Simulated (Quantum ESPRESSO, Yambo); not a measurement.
# Gap slopes of SnSe2 (1T monolayer) from G0W0 (biaxial strain), part 2 of 2

Does PBE give the same change of gap under biaxial strain as G0W0? The case is SnSe2 (1T monolayer).

Quantum ESPRESSO 7.5 and Yambo 5.3.0; PBE and many-body steps on it, plane waves. Known limits of the many-body steps: not at the basis limit; no spin-orbit coupling; bindings not settled in the k mesh.

So far. Step 7 (G0W0, strain -1 %): The gap on the mesh goes from 0.76 eV to 1.83 eV, a correction of +1.07 eV. Step 8 (Excitons, strain -1 %): The lowest state lies at 1.336 eV, 0.898 eV under the direct gap.

## Step 9: G0W0, strain +1 %

This step: G0W0 on PBE, plane waves, norm-conserving pseudopotentials.

The cell differs from the one that the last finished run ended in (a 3.835 → 3.912 Å, b 3.835 → 3.912 Å).

gw9.in reads:

```
HF_and_locXC
gw0
dyson
ppa
em1d
rim_cut
rim_w
RandQpts= 3000000
RandGvec= 100 RL
CUTGeo= "slab z"
RandGvecW= 9 RL
EXXRLvcs= 104 Ry
VXCRLvcs= 416 Ry
Chimod= "HARTREE"
% BndsRnXp
 1 | 126 |
%
NGsBlkXp= 523 RL
% LongDrXp
 1 | 1 | 0 |
%
% GbndRnge
 1 | 126 |
%
DysSolver= "n"
ExtendOut
PPAPntXp= 27.21138 eV
% QPkrange
 2 | 2 | 34 | 37 |
 4 | 4 | 34 | 37 |
 1 | 1 | 34 | 37 |
%
```

Launch:

```sh
$ OMP_NUM_THREADS=2 mpirun -n 2 yambo -F gw9.in -J gw9 -C gw9 > gw9.log
```

The log of the run:

```text
 Yambo, version 5.3.0

 [02] CORE Variables Setup
 =========================

  [... cell, symmetries and grids as in the set-up ...]

  [02.05] Energies & Occupations
  ==============================

  [X] === General ===
  [X] Electronic Temperature                        :  0.000000  0.000000 [eV K]
  [X] Bosonic    Temperature                        :  0.000000  0.000000 [eV K]
  [X] Finite Temperature mode                       : no
  [X] El. density                                   :  0.35211E+24 [cm-3]
[...]
QP @ state[ 1 ] b range                          :   34   37
  QP @ state[ 2 ] K range                          :   4   4
  QP @ state[ 2 ] b range                          :   34   37
  GF energies kind                                 : Perdew, Burke & Ernzerhof(X)+Perdew, Burke & Ernzerhof(C)
  GF WF`s kind                                     : Perdew, Burke & Ernzerhof(X)+Perdew, Burke & Ernzerhof(C)
  Xs energies kind                                 : Perdew, Burke & Ernzerhof(X)+Perdew, Burke & Ernzerhof(C)
  Xs WF`s kind                                     : Perdew, Burke & Ernzerhof(X)+Perdew, Burke & Ernzerhof(C)

 [14] Game Over & Game summary
```

This step gave:

| Quantity | Value |
| --- | --- |
| G0W0 gap on the points computed | 1.902 eV |
| starting gap on the mesh | 0.8259 eV |
| k of the valence top | 0, 0.1667, 0 |
| k of the conduction bottom | 0, -0.5, 0 |
| least direct G0W0 gap on the computed points | 2.238 eV |

The gap on the mesh goes from 0.83 eV to 1.90 eV, a correction of +1.08 eV.

Again on this cell's own states.

## Step 10: Excitons, strain +1 %

This step: Bethe-Salpeter equation on PBE with a scissors shift, plane waves, norm-conserving pseudopotentials.

bse10.in reads:

```
optics
bss
bse
em1s
dipoles
rim_cut
rim_w
RandQpts= 3000000
RandGvec= 100 RL
CUTGeo= "slab z"
RandGvecW= 9 RL
Chimod= "HARTREE"
BSKmod= "SEX"
BSEmod= "resonant"
BSSmod= "d"
BSENGexx= 30 Ry
BSENGBlk= 4 Ry
% BSEQptR
 1 | 1 |
%
% BSEBands
 31 | 36 |
%
% BEnRange
 0 | 4 | eV
%
% BDmRange
 0.05 | 0.05 | eV
%
BEnSteps= 81
% BLongDir
 1 | 0 | 0 |
%
% BndsRnXs
 1 | 58 |
%
NGsBlkXs= 4 Ry
% LongDrXs
 1 | 1 | 0 |
%
% KfnQP_E
 1.139 | 1.0 | 1.0 |
%
WRbsWF
FFTGvecs= 47 Ry
```

Launch:

```sh
$ OMP_NUM_THREADS=2 mpirun -n 2 yambo -F bse10.in -J bse10 -C bse10 > bse10.log
```

The log of the run:

```text
 Yambo, version 5.3.0

 [02] CORE Variables Setup
 =========================

  [... cell, symmetries and grids as in the set-up ...]

  [02.05] Energies & Occupations
  ==============================

  [X] === General ===
  [X] Electronic Temperature                        :  0.000000  0.000000 [eV K]
  [X] Bosonic    Temperature                        :  0.000000  0.000000 [eV K]
  [X] Finite Temperature mode                       : no
  [X] El. density                                   :  0.35211E+24 [cm-3]
[...]
< -Wc [G = 5,G`=0] >-0.208760E-4  0.00000 * < -Wc [G = 6,G`=0] > 0.147918E-3  0.00000
     < -Wc [G = 7,G`=0] > 0.147890E-3  0.00000 * < -Wc [G = 8,G`=0] >-0.254417E-4  0.00000
     < -Wc [G = 9,G`=0] >-0.254392E-4  0.00000

    [09.01.05.04] Screened interaction header I/O
    =============================================

    [09.01.05.05] Main kernel loop
    ==============================

    [09.01.05.06] Wave-Function Phases
    ==================================

    [BSE] WF phases found       :  42.85714 [o/o]

   [09.01.06] BSE solver(s) @q1
   ============================

   [09.01.07] Diago Solver @q1
   ===========================

 [12] Game Over & Game summary
```

Numbers from this step:

```
transitions in the window                                      : 180
direct gap of the transition levels                            : 2.239 eV
lowest state                                                   : 1.334 eV
first strong exciton (over a fiftieth of the strongest listed) : 1.754 eV
binding of the lowest state below the direct gap               : 0.9047 eV
```

The lowest state lies at 1.334 eV, 0.905 eV under the direct gap.

## Step 11: G0W0, strain -2 %

This step: G0W0 on PBE, plane waves, norm-conserving pseudopotentials.

The cell differs from the one that the last finished run ended in (a 3.912 → 3.796 Å, b 3.912 → 3.796 Å).

gw3.in is the same as gw9.in of step 9.

Launch:

```sh
$ OMP_NUM_THREADS=2 mpirun -n 2 yambo -F gw3.in -J gw3 -C gw3 > gw3.log
```

The log of the run:

```text
 Yambo, version 5.3.0

 [02] CORE Variables Setup
 =========================

  [... cell, symmetries and grids as in the set-up ...]

  [02.05] Energies & Occupations
  ==============================

  [X] === General ===
  [X] Electronic Temperature                        :  0.000000  0.000000 [eV K]
  [X] Bosonic    Temperature                        :  0.000000  0.000000 [eV K]
  [X] Finite Temperature mode                       : no
  [X] El. density                                   :  0.37399E+24 [cm-3]
[...]
QP @ state[ 1 ] b range                          :   34   37
  QP @ state[ 2 ] K range                          :   4   4
  QP @ state[ 2 ] b range                          :   34   37
  GF energies kind                                 : Perdew, Burke & Ernzerhof(X)+Perdew, Burke & Ernzerhof(C)
  GF WF`s kind                                     : Perdew, Burke & Ernzerhof(X)+Perdew, Burke & Ernzerhof(C)
  Xs energies kind                                 : Perdew, Burke & Ernzerhof(X)+Perdew, Burke & Ernzerhof(C)
  Xs WF`s kind                                     : Perdew, Burke & Ernzerhof(X)+Perdew, Burke & Ernzerhof(C)

 [14] Game Over & Game summary
```

This step gave:

```yaml
g0w0_gap_on_the_points_computed: 1.790 eV
starting_gap_on_the_mesh: 0.7239 eV
k_of_the_valence_top: 0, 0.1667, 0
k_of_the_conduction_bottom: 0, -0.5, 0
least_direct_g0w0_gap_on_the_computed_points: 2.225 eV
```

The gap on the mesh goes from 0.72 eV to 1.79 eV, a correction of +1.07 eV.

Again on this cell's own states.

## Step 12: Excitons, strain -2 %

This step: Bethe-Salpeter equation on PBE with a scissors shift, plane waves, norm-conserving pseudopotentials.

bse4.in, as its differences from bse10.in of step 10:

```diff
@@ -34,3 +34,3 @@
 % BndsRnXs
- 1 | 58 |
+ 1 | 57 |
 %
@@ -41,3 +41,3 @@
 % KfnQP_E
- 1.139 | 1.0 | 1.0 |
+ 1.134 | 1.0 | 1.0 |
 %
```

Launch:

```sh
$ OMP_NUM_THREADS=2 mpirun -n 2 yambo -F bse4.in -J bse4 -C bse4 > bse4.log
```

The log of the run:

```text
 Yambo, version 5.3.0

 [02] CORE Variables Setup
 =========================

  [... cell, symmetries and grids as in the set-up ...]

  [02.05] Energies & Occupations
  ==============================

  [X] === General ===
  [X] Electronic Temperature                        :  0.000000  0.000000 [eV K]
  [X] Bosonic    Temperature                        :  0.000000  0.000000 [eV K]
  [X] Finite Temperature mode                       : no
  [X] El. density                                   :  0.37399E+24 [cm-3]
[...]
< -Wc [G = 5,G`=0] >-0.282429E-4  0.00000 * < -Wc [G = 6,G`=0] > 0.159981E-3  0.00000
     < -Wc [G = 7,G`=0] > 0.159953E-3  0.00000 * < -Wc [G = 8,G`=0] >-0.265795E-4  0.00000
     < -Wc [G = 9,G`=0] >-0.265769E-4  0.00000

    [09.01.05.04] Screened interaction header I/O
    =============================================

    [09.01.05.05] Main kernel loop
    ==============================

    [09.01.05.06] Wave-Function Phases
    ==================================

    [BSE] WF phases found       :  42.85714 [o/o]

   [09.01.06] BSE solver(s) @q1
   ============================

   [09.01.07] Diago Solver @q1
   ===========================

 [12] Game Over & Game summary
```

Hardware: 2 MPI ranks.

Numbers from this step:

```
transitions in the window                                      : 180
direct gap of the transition levels                            : 2.225 eV
lowest state                                                   : 1.332 eV
first strong exciton (over a fiftieth of the strongest listed) : 1.779 eV
binding of the lowest state below the direct gap               : 0.8929 eV
```

The lowest state lies at 1.332 eV, 0.893 eV under the direct gap.

## Step 13: G0W0, strain +2 %

This step: G0W0 on PBE, plane waves, norm-conserving pseudopotentials.

The cell differs from the one that the last finished run ended in (a 3.796 → 3.951 Å, b 3.796 → 3.951 Å).

gw5.in is the same as gw3.in of step 11.

Launch:

```sh
$ OMP_NUM_THREADS=2 mpirun -n 2 yambo -F gw5.in -J gw5 -C gw5 > gw5.log
```

The log of the run:

```text
 Yambo, version 5.3.0

 [02] CORE Variables Setup
 =========================

  [... cell, symmetries and grids as in the set-up ...]

  [02.05] Energies & Occupations
  ==============================

  [X] === General ===
  [X] Electronic Temperature                        :  0.000000  0.000000 [eV K]
  [X] Bosonic    Temperature                        :  0.000000  0.000000 [eV K]
  [X] Finite Temperature mode                       : no
  [X] El. density                                   :  0.34524E+24 [cm-3]
[...]
QP @ state[ 1 ] b range                          :   34   37
  QP @ state[ 2 ] K range                          :   4   4
  QP @ state[ 2 ] b range                          :   34   37
  GF energies kind                                 : Perdew, Burke & Ernzerhof(X)+Perdew, Burke & Ernzerhof(C)
  GF WF`s kind                                     : Perdew, Burke & Ernzerhof(X)+Perdew, Burke & Ernzerhof(C)
  Xs energies kind                                 : Perdew, Burke & Ernzerhof(X)+Perdew, Burke & Ernzerhof(C)
  Xs WF`s kind                                     : Perdew, Burke & Ernzerhof(X)+Perdew, Burke & Ernzerhof(C)

 [14] Game Over & Game summary
```

This step gave:

```yaml
g0w0_gap_on_the_points_computed: 1.932 eV
starting_gap_on_the_mesh: 0.8543 eV
k_of_the_valence_top: 0, 0.1667, 0
k_of_the_conduction_bottom: 0, -0.5, 0
least_direct_g0w0_gap_on_the_computed_points: 2.237 eV
```

The gap on the mesh goes from 0.85 eV to 1.93 eV, a correction of +1.08 eV.

Again on this cell's own states.

## Step 14: Excitons, strain +2 %

This step: Bethe-Salpeter equation on PBE with a scissors shift, plane waves, norm-conserving pseudopotentials.

bse6.in, as its differences from bse4.in of step 12:

```diff
@@ -34,3 +34,3 @@
 % BndsRnXs
- 1 | 57 |
+ 1 | 59 |
 %
@@ -41,3 +41,3 @@
 % KfnQP_E
- 1.134 | 1.0 | 1.0 |
+ 1.138 | 1.0 | 1.0 |
 %
```

Launch:

```sh
$ OMP_NUM_THREADS=2 mpirun -n 2 yambo -F bse6.in -J bse6 -C bse6 > bse6.log
```

The log of the run:

```text
 Yambo, version 5.3.0

 [02] CORE Variables Setup
 =========================

  [... cell, symmetries and grids as in the set-up ...]

  [02.05] Energies & Occupations
  ==============================

  [X] === General ===
  [X] Electronic Temperature                        :  0.000000  0.000000 [eV K]
  [X] Bosonic    Temperature                        :  0.000000  0.000000 [eV K]
  [X] Finite Temperature mode                       : no
  [X] El. density                                   :  0.34524E+24 [cm-3]
[...]
< -Wc [G = 5,G`=0] >-0.187209E-4  0.00000 * < -Wc [G = 6,G`=0] > 0.143802E-3  0.00000
     < -Wc [G = 7,G`=0] > 0.143774E-3  0.00000 * < -Wc [G = 8,G`=0] >-0.249285E-4  0.00000
     < -Wc [G = 9,G`=0] >-0.249261E-4  0.00000

    [09.01.05.04] Screened interaction header I/O
    =============================================

    [09.01.05.05] Main kernel loop
    ==============================

    [09.01.05.06] Wave-Function Phases
    ==================================

    [BSE] WF phases found       :  42.85714 [o/o]

   [09.01.06] BSE solver(s) @q1
   ============================

   [09.01.07] Diago Solver @q1
   ===========================

 [12] Game Over & Game summary
```

Numbers from this step:

```
transitions in the window                                      : 180
direct gap of the transition levels                            : 2.237 eV
lowest state                                                   : 1.330 eV
first strong exciton (over a fiftieth of the strongest listed) : 1.740 eV
binding of the lowest state below the direct gap               : 0.9067 eV
```

The lowest state lies at 1.330 eV, 0.907 eV under the direct gap.

## Step 15: G0W0, strain +4 %

This step: G0W0 on PBE, plane waves, norm-conserving pseudopotentials.

The cell differs from the one that the last finished run ended in (a 3.951 → 4.028 Å, b 3.951 → 4.028 Å).

gw11.in is the same as gw5.in of step 13.

Launch:

```sh
$ OMP_NUM_THREADS=2 mpirun -n 2 yambo -F gw11.in -J gw11 -C gw11 > gw11.log
```

The log of the run:

```text
 Yambo, version 5.3.0

 [02] CORE Variables Setup
 =========================

  [... cell, symmetries and grids as in the set-up ...]

  [02.05] Energies & Occupations
  ==============================

  [X] === General ===
  [X] Electronic Temperature                        :  0.000000  0.000000 [eV K]
  [X] Bosonic    Temperature                        :  0.000000  0.000000 [eV K]
  [X] Finite Temperature mode                       : no
  [X] El. density                                   :  0.33208E+24 [cm-3]
[...]
QP @ state[ 1 ] b range                          :   34   37
  QP @ state[ 2 ] K range                          :   4   4
  QP @ state[ 2 ] b range                          :   34   37
  GF energies kind                                 : Perdew, Burke & Ernzerhof(X)+Perdew, Burke & Ernzerhof(C)
  GF WF`s kind                                     : Perdew, Burke & Ernzerhof(X)+Perdew, Burke & Ernzerhof(C)
  Xs energies kind                                 : Perdew, Burke & Ernzerhof(X)+Perdew, Burke & Ernzerhof(C)
  Xs WF`s kind                                     : Perdew, Burke & Ernzerhof(X)+Perdew, Burke & Ernzerhof(C)

 [14] Game Over & Game summary
```

This step gave:

```yaml
g0w0_gap_on_the_points_computed: 1.981 eV
starting_gap_on_the_mesh: 0.9070 eV
k_of_the_valence_top: 0, 0.1667, 0
k_of_the_conduction_bottom: 0, -0.5, 0
least_direct_g0w0_gap_on_the_computed_points: 2.226 eV
```

The gap on the mesh goes from 0.91 eV to 1.98 eV, a correction of +1.07 eV.

Again on this cell's own states.

## Step 16: Excitons, strain +4 %

This step: Bethe-Salpeter equation on PBE with a scissors shift, plane waves, norm-conserving pseudopotentials.

bse12.in, as its differences from bse6.in of step 14:

```diff
@@ -34,3 +34,3 @@
 % BndsRnXs
- 1 | 59 |
+ 1 | 60 |
 %
@@ -41,3 +41,3 @@
 % KfnQP_E
- 1.138 | 1.0 | 1.0 |
+ 1.13 | 1.0 | 1.0 |
 %
```

Launch:

```sh
$ OMP_NUM_THREADS=2 mpirun -n 2 yambo -F bse12.in -J bse12 -C bse12 > bse12.log
```

The log of the run:

```text
 Yambo, version 5.3.0

 [02] CORE Variables Setup
 =========================

  [... cell, symmetries and grids as in the set-up ...]

  [02.05] Energies & Occupations
  ==============================

  [X] === General ===
  [X] Electronic Temperature                        :  0.000000  0.000000 [eV K]
  [X] Bosonic    Temperature                        :  0.000000  0.000000 [eV K]
  [X] Finite Temperature mode                       : no
  [X] El. density                                   :  0.33208E+24 [cm-3]
[...]
< -Wc [G = 5,G`=0] >-0.143256E-4  0.00000 * < -Wc [G = 6,G`=0] > 0.136200E-3  0.00000
     < -Wc [G = 7,G`=0] > 0.136227E-3  0.00000 * < -Wc [G = 8,G`=0] >-0.241525E-4  0.00000
     < -Wc [G = 9,G`=0] >-0.241548E-4  0.00000

    [09.01.05.04] Screened interaction header I/O
    =============================================

    [09.01.05.05] Main kernel loop
    ==============================

    [09.01.05.06] Wave-Function Phases
    ==================================

    [BSE] WF phases found       :  42.85714 [o/o]

   [09.01.06] BSE solver(s) @q1
   ============================

   [09.01.07] Diago Solver @q1
   ===========================

 [12] Game Over & Game summary
```

Hardware: 2 MPI ranks.

Numbers from this step:

| Quantity | Value |
| --- | --- |
| transitions in the window | 180 |
| direct gap of the transition levels | 2.225 eV |
| lowest state | 1.318 eV |
| first strong exciton (over a fiftieth of the strongest listed) | 1.706 eV |
| binding of the lowest state below the direct gap | 0.9075 eV |

The lowest state lies at 1.318 eV, 0.907 eV under the direct gap.

## Step 17: The series

One mesh (6×6×1), Godby-Needs plasmon pole, 126 bands in every cell; biaxial strain per length. Bindings count from the shifted direct gap of the exciton run. Plane waves in the screening: 523, 523, 523, 535, 535 and 523.

```
strain (%)  PBE gap (eV)  G0W0 gap (eV)  least direct G0W0 gap (eV)                                       G0W0 edges  lowest exciton (eV)  binding (eV)
        -2         0.724          1.790                       2.225  (0.000, 0.167, 0.000) to (0.000, -0.500, 0.000)                1.332         0.893
        -1         0.761          1.833                       2.234  (0.000, 0.167, 0.000) to (0.000, -0.500, 0.000)                1.336         0.898
        +0         0.793          1.867                       2.236  (0.000, 0.167, 0.000) to (0.000, -0.500, 0.000)                1.334         0.902
        +1         0.826          1.902                       2.238  (0.000, 0.167, 0.000) to (0.000, -0.500, 0.000)                1.334         0.905
        +2         0.854          1.932                       2.237  (0.000, 0.167, 0.000) to (0.000, -0.500, 0.000)                1.330         0.907
        +4         0.907          1.981                       2.226  (0.000, 0.167, 0.000) to (0.000, -0.500, 0.000)                1.318         0.907
```

## Step 18: Summary of results

| Item | Value |
| --- | --- |
| slope under compression | +35 (PBE) and +39 (G0W0) meV per % |
| slope under tension | +28 (PBE) and +28 (G0W0) meV per % |
| GW settings, unstrained cell | 6×6×1 mesh, 126 bands |
| known limits | not at the basis limit; no spin-orbit coupling |

On the side of compression the slopes of gap against strain are +35 (PBE) and +39 (G0W0) meV per %. On the side of tension the slopes of gap against strain are +28 (PBE) and +28 (G0W0) meV per %. The lowest exciton goes from 1.33 eV to 1.32 eV and its binding from 0.89 eV to 0.91 eV, on one mesh that does not settle the binding. Gaps are read on the mesh, so a valley between its points is missed. Bands and cutoff are finite, so the gap is not at the basis limit. The miss can reach some tenths of an eV and take either sign; the mesh is an error of its own. In the G0W0 run levels were corrected at 3 k points alone, so a gap called «on the mesh» is the least over those, and an edge elsewhere would be missed. The many-body steps are scalar-relativistic: spin-orbit coupling is not in them.

[Paths, hosts, dates, memory and timing lines, banners, echoed tables and standing remarks are left out of the program output.]

[Logs are printed without paths, hosts, clocks, repeated set-up lines and the standing remarks that a program may print on its own settings, such as how far it seeks lower states.]

[Runs of the session that timed out or met a known fault of the program may be left out.]

[Hosts, paths, dates, database ids (printed as entryN), source tags and the programs' standing remarks are cut or masked in the printed files.]
